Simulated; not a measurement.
## What other settings do to the phonons of Cs3As (model cell, started as anti-ReO3 type)

Wanted: the effect of changed and faulty phonon settings on Cs3As (model cell, started as anti-ReO3 type).

Calculated with an electronic-structure code; DFT PBEsol, scalar-relativistic, plane waves, PAW.

Most raw output is cut from this account.

The structure was built from a prototype and need not be the compound's stable phase.

## Step 1: The structure

The structure is cubic, space group Pm-3m (No. 221). The conventional cell has a = 7.099 Å, b = 7.099 Å, c = 7.099 Å, α = 90.00°, β = 90.00°, γ = 90.00°. Nearest to As lie 6 Cs at 3.55 Å. Nearest to Cs lie 2 As at 3.55 Å. Farther neighbours are not listed.

As a file:

```cif
data_structure
_symmetry_space_group_name_H-M 'P 1'
_symmetry_Int_Tables_number 1
_cell_length_a 7.0988
_cell_length_b 7.0988
_cell_length_c 7.0988
_cell_angle_alpha 90.000
_cell_angle_beta 90.000
_cell_angle_gamma 90.000
_cell_volume 357.73
loop_
_atom_site_label
_atom_site_type_symbol
_atom_site_fract_x
_atom_site_fract_y
_atom_site_fract_z
_atom_site_occupancy
As1 As 0.00000 0.00000 0.00000 1
Cs2 Cs 0.50000 0.00000 0.00000 1
Cs3 Cs 0.00000 0.50000 0.00000 1
Cs4 Cs 0.00000 0.00000 0.50000 1
```

## Step 2: Linear response at the zone centre

The cell comes from relaxations at this level that are not shown. The zone centre is the only wavevector solved here; it holds the modes that light can see, as far as symmetry allows. No field response is asked, since the mesh shows no gap.

Contents of input.yaml:

```yaml
crystal:
  lattice:
    - [7.0987777481, 0.0, 0.0]
    - [0.0, 7.0987777481, 0.0]
    - [0.0, 0.0, 7.0987777481]
  atoms:
    - { symbol: As, position: [0.0, 0.0, 0.0] }
    - { symbol: Cs, position: [0.5, 0.0, 0.0] }
    - { symbol: Cs, position: [0.0, 0.5, 0.0] }
    - { symbol: Cs, position: [0.0, 0.0, 0.5] }
kpoints:
  mp_grid: { grid: [6, 6, 6] }
hamiltonian:
  xc: pbesol
scf:
  occupations: { method: methfessel_paxton, width: 0.15 }
output:
  eigenvalues: true
phonons:
  method: dfpt
```

Command:

```console
dft run input.yaml --threads 4 --pin off --max-ram 7168MiB --backend cpu --events-out ev --progress --plain --runs-dir out
```

Elapsed: 55 s, on 4 threads of Arm Neoverse V2, shared host; peak memory 2.6 GiB; 3.6 min of CPU time.

This step gave:

```yaml
volume_per_atom: 89.43 Å³
gap_on_the_k_mesh: 0 eV
sum_rule_residual_before_enforcement: 1.29e-4 eV/Å²
point_group: m-3m
highest_optical_mode_at_the_zone_centre_no_lo_to_term: 88.5 cm⁻¹
lowest_optical_zone_centre_mode: 11.64 cm⁻¹
```

Patterns of degenerate modes are one choice out of their space. The modes at Γ (shares of kinetic energy by element, %):

| mode | frequency (cm⁻¹) | symmetry | As % | Cs % |
| --- | --- | --- | --- | --- |
| 1 | 0.0 | acoustic | 16 | 84 |
| 2 | 0.0 | acoustic | 16 | 84 |
| 3 | 0.0 | acoustic | 16 | 84 |
| 4 | 11.6 | T2u | 0 | 100 |
| 5 | 11.6 | T2u | 0 | 100 |
| 6 | 11.6 | T2u | 0 | 100 |
| 7 | 27.3 | T1u | 31 | 69 |
| 8 | 27.3 | T1u | 31 | 69 |
| 9 | 27.3 | T1u | 31 | 69 |
| 10 | 88.5 | T1u | 53 | 47 |
| 11 | 88.5 | T1u | 53 | 47 |
| 12 | 88.5 | T1u | 53 | 47 |

Displacements in mode 8 (27.3 cm⁻¹), the largest set to 1:
```
As1 -0.25  0.26  1.00
Cs2 -0.17 -0.16 -0.63
Cs3  0.15  0.18 -0.63
Cs4  0.15 -0.16  0.69
```

Displacements in mode 12 (88.5 cm⁻¹), the largest set to 1:
```
As1  0.00  0.06  1.00
Cs2  0.00  0.00  0.07
Cs3  0.00 -0.04  0.07
Cs4  0.00  0.00 -0.70
```

Before it was imposed, the acoustic sum rule was missed by 1.3e-4 eV/Å². Small misses are needed for a sound result but don't prove that mesh and cutoff are converged. The lowest optical mode is real, 11.6 cm⁻¹.

## Step 3: Test: three SCF iterations

The change under test: three SCF iterations. The ground state may not be reached.

Changes to input.yaml since step 2:

```diff
@@ -16,2 +16,3 @@
   occupations: { method: methfessel_paxton, width: 0.15 }
+  max_iter: 3
 output:
```

Run time: 6.8 s. Hardware: 4 threads; peak memory 0.89 GiB.

The run stopped without converging, so none of its numbers is a property of the system.

The fault put into the input: too few SCF iterations.

## Step 4: Test: a typed displacement of 0.0005 Å

The change under test: a typed displacement of 0.0005 Å. A short step drowns in force noise and a long one picks up anharmonic terms. Against the base run the input also has finite displacements, to which this key belongs, in place of linear response, in the unit cell.

Changes to input.yaml since step 3:

```diff
@@ -16,3 +16,2 @@
   occupations: { method: methfessel_paxton, width: 0.15 }
-  max_iter: 3
 output:
@@ -20,2 +19,4 @@
 phonons:
-  method: dfpt
+  method: fd
+  supercell: [1, 1, 1]
+  amplitude: 0.0005
```

Elapsed: 20 s, on 4 threads; peak memory 0.94 GiB; 79 s of CPU time.

This step gave:

- sum-rule residual before enforcement: 2.87e-4 eV/Å²
- highest optical mode at the zone centre (no LO-TO term): 88.49 cm⁻¹
- lowest optical zone-centre mode: 11.63 cm⁻¹

Patterns of degenerate modes are one choice out of their space. Modes at Γ, with each element's share of the kinetic energy:

(Unchanged from step 2.)

With finite displacements and a typed displacement of 0.0005 Å in place of linear response, the modes at Γ move by less than 0.1 cm⁻¹.

## Step 5: Summary of results

| Quantity | Value |
| --- | --- |
| highest optical mode at the zone centre (no LO-TO term), base | 88.5 cm⁻¹ |
| lowest optical zone-centre mode, base | 11.6 cm⁻¹ |
| highest optical mode at the zone centre (no LO-TO term), a typed displacement of 0.0005 Å | 88.5 cm⁻¹ |
| lowest optical zone-centre mode, a typed displacement of 0.0005 Å | 11.6 cm⁻¹ |

With three SCF iterations the run did not converge: too few SCF iterations. With finite displacements and a typed displacement of 0.0005 Å in place of linear response, the modes at Γ move by less than 0.1 cm⁻¹. With no gap, or one that is small against the smearing, the frequencies hang on the k mesh and the smearing, most of all near Kohn anomalies. An optical mode within 15 cm⁻¹ of zero is at the mercy of small errors in the force constants, and even its sign is uncertain. Spin-orbit coupling is left out, which can matter for the heavy elements here. The starting cell was built on a prototype and not taken from a measurement, so the phase need not exist. These are harmonic frequencies at zero temperature: anharmonic shifts, linewidths and thermal expansion are left out.

[Logs are printed without paths, hosts, clocks, repeated set-up lines and the standing remarks that a program may print on its own settings, such as how far it seeks lower states.]

[Hosts, paths, dates, database ids (printed as entryN), source tags and the programs' standing remarks are cut or masked in the printed files.]
